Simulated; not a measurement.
# What GeCl2 (built on the sites of a database entry of GeI2) distorts into, part 2 of 2

Which phase does GeCl2 (built on the sites of a database entry of GeI2) fall into along its unstable mode, and how much energy does it gain?

DFT PBEsol, scalar-relativistic, plane waves, PAW.

So far. Step 4 (The mode frozen in, largest atomic shift 0.22 Å): The run ends at a pressure of 1.41 GPa, with forces up to 0.34 eV/Å. Step 5 (Energy along the mode, all amplitudes (two of the runs …): The lowest of the steps tried is at 0.22 Å, 24.0 meV/atom below the parent; the bottom of the well need not coincide with a step.

The structure was built from a prototype and need not be the compound's stable phase.

## Step 6: Relaxing from the distorted cell

Starting from the lowest point found, all atoms and the cell are let go, so that strain and other modes of the same symmetry can join in.

The input, input.yaml:

```yaml
crystal:
  lattice:
    - [5.2768e-06, -6.4127781522, 0.0]
    - [-5.5536261502, -3.2063936459, 0.0]
    - [0.0, 0.0, -7.3641441205]
  atoms:
    - { symbol: Ge, position: [0.0, 0.0, 0.0298739889] }
    - { symbol: Ge, position: [0.6666666667, 0.6666666667, -0.0298744832] }
    - { symbol: Ge, position: [0.3333333333, 0.3333333333, 4.943e-07] }
    - { symbol: Cl, position: [0.3669943922, 0.6498360901, 0.7784488679] }
    - { symbol: Cl, position: [0.9831704197, 0.3669943922, 0.7784487608] }
    - { symbol: Cl, position: [0.6498364092, -0.0168310928, 0.7784488143] }
    - { symbol: Cl, position: [0.2996722745, 0.6834972432, 0.2215512392] }
    - { symbol: Cl, position: [1.0168295803, 0.2996722745, 0.2215511321] }
    - { symbol: Cl, position: [0.6834969241, 0.0168310928, 0.2215511857] }
kpoints:
  mp_grid: { grid: [6, 6, 4] }
hamiltonian:
  xc: pbesol
scf:
  occupations: { method: fixed }
output:
  forces: true
  stress: true
  eigenvalues: true
relax:
  adjacent_minimum: "off"
  f_tol: 0.002
  max_steps: 120
  cell: { stress_tol: 0.03 }
```

The run is started by

```sh
$ dft run input.yaml --threads 4 --pin off --max-ram 7168MiB --backend cpu --events-out ev --progress --plain --runs-dir out
```

Numbers of over 12 decimals in the logs are rounded to 6 here.

Log:

```text
[...]
Crystal: 9 atoms, lattice volume = 262.268 Å³
Basis set: ecut = 420 eV, 5173 PW (Γ), exchange–correlation on 90×90×100 points (8 copies of the dense FFT grid, shifted against one another)
Bands: 51, of which v1, the nominal top of the filled ones, is band 42 counted from 1 (41 counted from 0)
Symmetry: 6 space group operations
[...]
k-points: 24 of 144 (time reversal used)
[...]
SCF iter   1: F=—  HF=-19131.324860 eV  |F-HF|=—  |Δ(HF+E_count)|=         —  Δρ=4.52e-3  dr2=8.64e-2  ethr=1.77e-3  ⟨swp⟩=5.0  Hψ=3958  notcnv=0  defer=160
[...]
SCF iter   8: F=-19131.300918 eV  HF=-19131.300918 eV  |F-HF|=7.04e-9  |Δ(HF+E_count)|=   3.48e-7  Δρ=2.44e-6  dr2=1.40e-8  ethr=1.19e-10  ⟨swp⟩=11.3  Hψ=5643  notcnv=0
SCF 1 converged in 8 iterations: F = -19131.300918 eV  dr2 = 1.40e-8
[...]
relax step   1: F+E_penalty+E_count = -19131.30091784 eV  Δ(F+E_penalty+E_count) = +0.000e0 eV  max|allowed force component| = 2.373e-1 eV/Å  Δτ_max = 0.0000 Å  P = +1.410 GPa  Ω = 262.268 Å³  (8 SCF iters, dr2 threshold 1.00e-7 eV, accepted)
Crystal: 9 atoms, lattice volume = 270.771 Å³
Basis set: ecut = 420 eV, 5269 PW (Γ), exchange–correlation on 90×90×100 points (8 copies of the dense FFT grid, shifted against one another)
[...]
iter 1 solved again at ethr=2.36e-4 eV; its pass at ethr=3.10e-3 eV (dr2=1.98e-1 eV) is discarded
[...]
SCF iter   7: F=-19131.463978 eV  HF=-19131.463977 eV  |F-HF|=9.15e-7  |Δ(HF+E_count)|=   1.18e-5  Δρ=8.80e-6  dr2=5.72e-7  ethr=1.07e-9  ⟨swp⟩=9.0  Hψ=6417  notcnv=0
SCF 2 converged in 7 iterations: F = -19131.463978 eV  dr2 = 5.72e-7
[...]
relax step   2: F+E_penalty+E_count = -19131.46397841 eV  Δ(F+E_penalty+E_count) = -1.631e-1 eV  max|allowed force component| = 7.648e-1 eV/Å  Δτ_max = 0.1965 Å  P = -1.350 GPa  Ω = 270.771 Å³  energy of the carried Pulay correction = -4.107e-4 eV  (7 SCF iters, dr2 threshold 9.00e-7 eV, accepted)
Crystal: 9 atoms, lattice volume = 278.566 Å³
Basis set: ecut = 420 eV, 5437 PW (Γ), exchange–correlation on 90×90×100 points (8 copies of the dense FFT grid, shifted against one another)
[...]
SCF iter   7: F=-19131.553815 eV  HF=-19131.553814 eV  |F-HF|=4.17e-7  |Δ(HF+E_count)|=   4.73e-6  Δρ=5.44e-6  dr2=1.20e-7  ethr=1.07e-9  ⟨swp⟩=9.6  Hψ=5689  notcnv=0
SCF 3 converged in 7 iterations: F = -19131.553815 eV  dr2 = 1.20e-7
relax step   3: F+E_penalty+E_count = -19131.55381457 eV  Δ(F+E_penalty+E_count) = -8.984e-2 eV  max|allowed force component| = 5.814e-1 eV/Å  Δτ_max = 0.0650 Å  P = -1.020 GPa  Ω = 278.566 Å³  energy of the carried Pulay correction = -7.759e-4 eV  (7 SCF iters, dr2 threshold 9.00e-7 eV, accepted)
[... from here on, the SCF cycles and remarks between the steps are left out ...]
relax step   4: F+E_penalty+E_count = -19131.66378568 eV  Δ(F+E_penalty+E_count) = -1.100e-1 eV  max|allowed force component| = 3.431e-1 eV/Å  Δτ_max = 0.1304 Å  P = -0.683 GPa  Ω = 294.201 Å³  energy of the carried Pulay correction = -1.478e-3 eV  (7 SCF iters, dr2 threshold 9.00e-7 eV, accepted)
relax step   5: F+E_penalty+E_count = -19131.82542792 eV  Δ(F+E_penalty+E_count) = -1.616e-1 eV  max|allowed force component| = 1.921e-1 eV/Å  Δτ_max = 0.2000 Å  P = -0.026 GPa  Ω = 301.191 Å³  energy of the carried Pulay correction = -1.779e-3 eV  (7 SCF iters, dr2 threshold 9.00e-7 eV, accepted)
relax step   6: F+E_penalty+E_count = -19131.93055977 eV  Δ(F+E_penalty+E_count) = -1.051e-1 eV  max|allowed force component| = 6.538e-2 eV/Å  Δτ_max = 0.1911 Å  P = -0.053 GPa  Ω = 309.199 Å³  energy of the carried Pulay correction = -2.115e-3 eV  (7 SCF iters, dr2 threshold 9.00e-7 eV, accepted)
relax step   7: F+E_penalty+E_count = -19131.97136805 eV  Δ(F+E_penalty+E_count) = -4.081e-2 eV  max|allowed force component| = 1.305e-1 eV/Å  Δτ_max = 0.1901 Å  P = -0.468 GPa  Ω = 315.341 Å³  energy of the carried Pulay correction = -2.367e-3 eV  (7 SCF iters, dr2 threshold 2.67e-7 eV, accepted)
relax step   8: F+E_penalty+E_count = -19131.98317690 eV  Δ(F+E_penalty+E_count) = -1.181e-2 eV  max|allowed force component| = 3.188e-2 eV/Å  Δτ_max = 0.0484 Å  P = -0.226 GPa  Ω = 305.841 Å³  energy of the carried Pulay correction = -1.975e-3 eV  (6 SCF iters, dr2 threshold 9.00e-7 eV, accepted)
relax step   9: F+E_penalty+E_count = -19131.98589128 eV  Δ(F+E_penalty+E_count) = -2.714e-3 eV  max|allowed force component| = 4.697e-2 eV/Å  Δτ_max = 0.0994 Å  P = +0.169 GPa  Ω = 287.460 Å³  energy of the carried Pulay correction = -1.180e-3 eV  (8 SCF iters, dr2 threshold 1.95e-7 eV, accepted)
relax step  10: F+E_penalty+E_count = -19131.98927626 eV  Δ(F+E_penalty+E_count) = -3.385e-3 eV  max|allowed force component| = 6.612e-2 eV/Å  Δτ_max = 0.0857 Å  P = +0.214 GPa  Ω = 284.069 Å³  energy of the carried Pulay correction = -1.027e-3 eV  (7 SCF iters, dr2 threshold 1.38e-7 eV, accepted)
relax step  11: F+E_penalty+E_count = -19131.99054557 eV  Δ(F+E_penalty+E_count) = -1.269e-3 eV  max|allowed force component| = 1.578e-2 eV/Å  Δτ_max = 0.0507 Å  P = -0.118 GPa  Ω = 293.966 Å³  energy of the carried Pulay correction = -1.467e-3 eV  (7 SCF iters, dr2 threshold 2.73e-7 eV, accepted)
relax step  12: F+E_penalty+E_count = -19131.99165012 eV  Δ(F+E_penalty+E_count) = -1.105e-3 eV  max|allowed force component| = 1.355e-2 eV/Å  Δτ_max = 0.0174 Å  P = +0.021 GPa  Ω = 289.278 Å³  energy of the carried Pulay correction = -1.261e-3 eV  (7 SCF iters, dr2 threshold 4.40e-8 eV, accepted)
relax step  13: F+E_penalty+E_count = -19131.99174848 eV  Δ(F+E_penalty+E_count) = -9.836e-5 eV  max|allowed force component| = 1.272e-2 eV/Å  Δτ_max = 0.0033 Å  P = +0.027 GPa  Ω = 288.771 Å³  energy of the carried Pulay correction = -1.238e-3 eV  (6 SCF iters, dr2 threshold 1.15e-8 eV, accepted)
relax step  14: F+E_penalty+E_count = -19131.99184805 eV  Δ(F+E_penalty+E_count) = -9.957e-5 eV  max|allowed force component| = 6.607e-3 eV/Å  Δτ_max = 0.0056 Å  P = +0.020 GPa  Ω = 287.922 Å³  energy of the carried Pulay correction = -1.201e-3 eV  (6 SCF iters, dr2 threshold 1.01e-8 eV, accepted)
relax step  15: F+E_penalty+E_count = -19131.99192898 eV  Δ(F+E_penalty+E_count) = -8.094e-5 eV  max|allowed force component| = 2.990e-3 eV/Å  Δτ_max = 0.0048 Å  P = +0.009 GPa  Ω = 287.121 Å³  energy of the carried Pulay correction = -1.165e-3 eV  (7 SCF iters, dr2 threshold 2.73e-9 eV, accepted)
relax step  16: F+E_penalty+E_count = -19131.99196361 eV  Δ(F+E_penalty+E_count) = -3.463e-5 eV  max|allowed force component| = 1.969e-3 eV/Å  Δτ_max = 0.0021 Å  P = -0.001 GPa  Ω = 286.786 Å³  energy of the carried Pulay correction = -1.150e-3 eV  (7 SCF iters, dr2 threshold 5.59e-10 eV, accepted)
relax step  17: F+E_penalty+E_count = -19132.00312596 eV  Δ(F+E_penalty+E_count) = -1.116e-2 eV  max|allowed force component| = 2.526e-3 eV/Å  Δτ_max = 0.0000 Å  P = +0.087 GPa  Ω = 286.786 Å³  stress off target by 1.27e-1 GPa  SCF on the basis re-selected at this cell (its energy is not comparable with the rows above)  (10 SCF iters)
relax step  18: F+E_penalty+E_count = -19132.00378875 eV  Δ(F+E_penalty+E_count) = -6.628e-4 eV  max|allowed force component| = 6.783e-3 eV/Å  Δτ_max = 0.0170 Å  P = +0.008 GPa  Ω = 289.567 Å³  energy of the carried Pulay correction = -1.410e-4 eV  (7 SCF iters, dr2 threshold 4.03e-8 eV, accepted)
relax step  19: F+E_penalty+E_count = -19132.00378425 eV  Δ(F+E_penalty+E_count) = +4.493e-6 eV  max|allowed force component| = 2.538e-3 eV/Å  Δτ_max = 0.0030 Å  P = -0.010 GPa  Ω = 290.003 Å³  energy of the carried Pulay correction = -1.651e-4 eV  (6 SCF iters, dr2 threshold 2.88e-9 eV, accepted)
relax step  20: F+E_penalty+E_count = -19132.00379173 eV  Δ(F+E_penalty+E_count) = -7.475e-6 eV  max|allowed force component| = 1.574e-3 eV/Å  Δτ_max = 0.0013 Å  P = -0.002 GPa  Ω = 289.982 Å³  energy of the carried Pulay correction = -1.640e-4 eV  (6 SCF iters, dr2 threshold 4.03e-10 eV, accepted)
[...]
SCF iter   8: F=-19132.003934 eV  HF=-19132.003934 eV  |F-HF|=1.82e-11  |Δ(HF+E_count)|=  2.66e-10  Δρ=4.49e-8  dr2=1.60e-11  ethr=1.00e-12  ⟨swp⟩=11.9  Hψ=5841  notcnv=0
SCF 21 converged in 8 iterations: F = -19132.003934 eV  dr2 = 1.60e-11
relax step  21: F+E_penalty+E_count = -19132.00393412 eV  Δ(F+E_penalty+E_count) = -1.424e-4 eV  max|allowed force component| = 1.611e-3 eV/Å  Δτ_max = 0.0000 Å  P = -0.004 GPa  Ω = 289.982 Å³  stress off target by 4.98e-3 GPa  SCF on the basis re-selected at this cell (its energy is not comparable with the rows above)  (8 SCF iters)
[...]
SCF converged after 8 iterations
Free energy (F): -19132.003934 eV
[...]
Internal energy: -19132.003934 eV  (E = F + TS)
E sigma→0 (E₀):  -19132.003934 eV
Fermi energy:    1.274232 eV
[...]
--- Forces (eV/Å), atoms counted from 1 ---
  atom   1  Ge    -0.00000000    -0.00000000    -0.00161135
  atom   2  Ge     0.00000000     0.00000000     0.00161135
  atom   3  Ge     0.00000000     0.00000000     0.00000000
  atom   4  Cl    -0.00014262    -0.00088833    -0.00072622
  atom   5  Cl    -0.00069800     0.00056768    -0.00072622
  atom   6  Cl     0.00084063     0.00032065    -0.00072622
  atom   7  Cl    -0.00084063     0.00032065     0.00072622
  atom   8  Cl     0.00069800     0.00056768     0.00072622
  atom   9  Cl     0.00014263    -0.00088833     0.00072622
  max |Σ_I F_I| component: 6.29e-18 eV/Å
--- Stress (GPa, compression-positive) ---
       -0.002831      -0.000000      -0.000000
       -0.000000      -0.002831      -0.000000
       -0.000000      -0.000000      -0.004976
  P = ⅓ Tr σ = -0.0035 GPa (-0.035 kbar)
--- Band table (eV; the first three rows and the last of 24) ---
  k-point 0: bands = [... 38 lower, -0.2648, 0.1034, 0.2136, 0.4093, 3.7468, 4.9294, 5.1048, 5.1048, ... 5 higher]
  k-point 1: bands = [... 38 lower, -0.2381, 0.0726, 0.1555, 0.5186, 3.6857, 4.9724, 4.9725, 5.0983, ... 5 higher]
  k-point 2: bands = [... 38 lower, -0.2046, 0.0350, 0.0953, 0.6165, 3.6226, 4.8835, 4.8835, 5.2930, ... 5 higher]
  k-point 23: bands = [... 38 lower, -0.3036, 0.4576, 0.4576, 1.2742, 4.9359, 5.2613, 5.2613, 5.3215, ... 5 higher]
--- Relaxed structure (19 steps of the walk, 19 accepted, 2 SCFs on fresh bases) ---
  F+E_penalty+E_count = -19132.00393412 eV   max|allowed force component| = 1.611e-3 eV/Å   (the final SCF, on the basis selected at the relaxed cell)
  cell:  # Å, volume = 289.9817 Å³
    - [5.838642320329969e-6, -7.095606, 0]
    - [-6.144972, -3.547808, 0]
    - [0, 0, -6.650603]
  atoms:
    - { symbol: Ge, position: [1.5075839054875472e-18, -7.623219190875152e-19, 0.029902] }
    - { symbol: Ge, position: [0.666667, 0.666667, -0.029902] }
    - { symbol: Ge, position: [0.333333, 0.333333, -2.95240473760383e-17] }
    - { symbol: Cl, position: [0.508803, 0.509185, 0.769197] }
    - { symbol: Cl, position: [0.982012, 0.508803, 0.769197] }
    - { symbol: Cl, position: [0.509185, -0.017988, 0.769197] }
    - { symbol: Cl, position: [0.157863, 0.684655, 0.230803] }
    - { symbol: Cl, position: [1.157482, 0.157863, 0.230803] }
    - { symbol: Cl, position: [0.684655, 0.157482, 0.230803] }
```

The job ended after 3 min (4 threads of Arm Neoverse V1, shared host; peak memory 0.75 GiB).

The steps of the relaxation:

| step | energy less that of the first step (eV) | largest force component (eV/Å) | pressure (GPa) | volume (Å³) |
| --- | --- | --- | --- | --- |
| 1 | 0.0000 | 0.2373 | 1.41 | 262.27 |
| 2 | -0.1631 | 0.7648 | -1.35 | 270.77 |
| 3 | -0.2529 | 0.5814 | -1.02 | 278.57 |
| 4 | -0.3629 | 0.3431 | -0.68 | 294.20 |
| 5 | -0.5245 | 0.1921 | -0.03 | 301.19 |
| 6 | -0.6296 | 0.0654 | -0.05 | 309.20 |
| 7 | -0.6704 | 0.1305 | -0.47 | 315.34 |
| 8 | -0.6823 | 0.0319 | -0.23 | 305.84 |
| 9 | -0.6850 | 0.0470 | 0.17 | 287.46 |
| 10 | -0.6884 | 0.0661 | 0.21 | 284.07 |
| 11 | -0.6896 | 0.0158 | -0.12 | 293.97 |
| 12 | -0.6907 | 0.0136 | 0.02 | 289.28 |
| 13 | -0.6908 | 0.0127 | 0.03 | 288.77 |
| 14 | -0.6909 | 0.0066 | 0.02 | 287.92 |
| 15 | -0.6910 | 0.0030 | 0.01 | 287.12 |
| 16 | -0.6910 | 0.0020 | 0.00 | 286.79 |
| 17* | -0.7022 | 0.0025 | 0.09 | 286.79 |
| 18 | -0.7029 | 0.0068 | 0.01 | 289.57 |
| 19 | -0.7029 | 0.0025 | -0.01 | 290.00 |
| 20 | -0.7029 | 0.0016 | 0.00 | 289.98 |
| 21* | -0.7030 | 0.0016 | 0.00 | 289.98 |

Relaxation steps marked * repeat the geometry before them on a plane-wave basis chosen anew for their cell, so energy and pressure can jump there.

Forces are held to the 6 operations that the run works with; a distortion that breaks them can't arise in this run.

| conventional cell, symmetrised | before | after | change |
| --- | --- | --- | --- |
| a (Å) | 6.413 | 7.096 | +10.6 % |
| b (Å) | 6.413 | 7.096 | +10.6 % |
| c (Å) | 7.364 | 6.651 | -9.7 % |
| volume (Å³/atom) | 29.14 | 32.22 | +10.6 % |

The atoms that moved most (Å, as changes of fractional coordinates times the final cell):

| atom | dx | dy | dz | length |
| --- | --- | --- | --- | --- |
| Cl8 | 0.871 | -0.495 | -0.062 | 1.004 |
| Cl7 | -0.007 | 1.002 | -0.062 | 1.004 |
| Cl6 | 0.007 | 1.002 | 0.062 | 1.004 |
| Cl4 | 0.864 | -0.507 | 0.062 | 1.004 |
| Cl9 | -0.864 | -0.507 | -0.062 | 1.004 |
| Cl5 | -0.871 | -0.495 | 0.062 | 1.004 |

The relaxed structure:

```xyz
9
Lattice="0.0000 -7.0956 0.0000 -6.1450 -3.5478 0.0000 0.0000 0.0000 -6.6506" Properties=species:S:1:pos:R:3 pbc="T T T"
Ge    0.0000    0.0000   -0.1989
Ge   -4.0966   -7.0956    0.1989
Ge   -2.0483   -3.5478    0.0000
Cl   -3.1289   -5.4168   -5.1156
Cl   -3.1266   -8.7731   -5.1156
Cl    0.1105   -3.5492   -5.1156
Cl   -4.2072   -3.5492   -1.5350
Cl   -0.9701   -8.7731   -1.5350
Cl   -0.9677   -5.4168   -1.5350
```

Numbers from this step:

| Quantity | Value |
| --- | --- |
| pressure | -0.003546 GPa |
| gap on the k-mesh | 2.348 eV |
| volume per atom | 32.22 Å³ |

The distorted start has space group P321; the relaxation ends in P-3m1.

## Step 7: Outcome

```
unstable mode of the parent                                                      : q = (0.333, 0.333, 0), 117i cm⁻¹
depth at the lowest point sampled                                                : 24.0 meV/atom
largest atomic shift at that point                                               : 0.22 Å
space group reached (within 0.01 Å)                                              : P-3m1
energy gained over the parent (first relaxation, on the mesh of the frozen mode) : 102 meV/atom
volume per atom, phase reached                                                   : 32.2 Å³
gap on the k-mesh, phase reached                                                 : 2.35 eV
```

**Reading.** Along this mode the structure falls into P-3m1, 102 meV/atom below the parent. At the parent's cell the well is 23.99 meV/atom deep on the steps tried, with its lowest point at a shift of 0.22 Å. Relaxing atoms and cell changes the gain by +78.11 meV/atom against the lowest step (energies at zero smearing). Most of the total comes from this relaxation. The modes of the phase reached were not computed on this path. Of the 2 patterns followed to their end from this parent, this one reaches the lowest energy. Each path keeps the symmetry of its pattern, so a lower phase may lie along a pattern not tried. The q mesh is too sparse to interpolate, so only the solved wavevectors are given. The program warns that the interpolation holds no quadrupole term, so branches close to Γ can be off in this crystal. The volume moved by more than a tenth on the k mesh of the start, so the energy gain is rough. The starting cell was built on a prototype and not taken from a measurement, so the phase need not exist.

[Logs are printed without paths, hosts, clocks, repeated set-up lines and the standing remarks that a program may print on its own settings, such as how far it seeks lower states.]

[Hosts, paths, dates, database ids (printed as entryN), source tags and the programs' standing remarks are cut or masked in the printed files.]
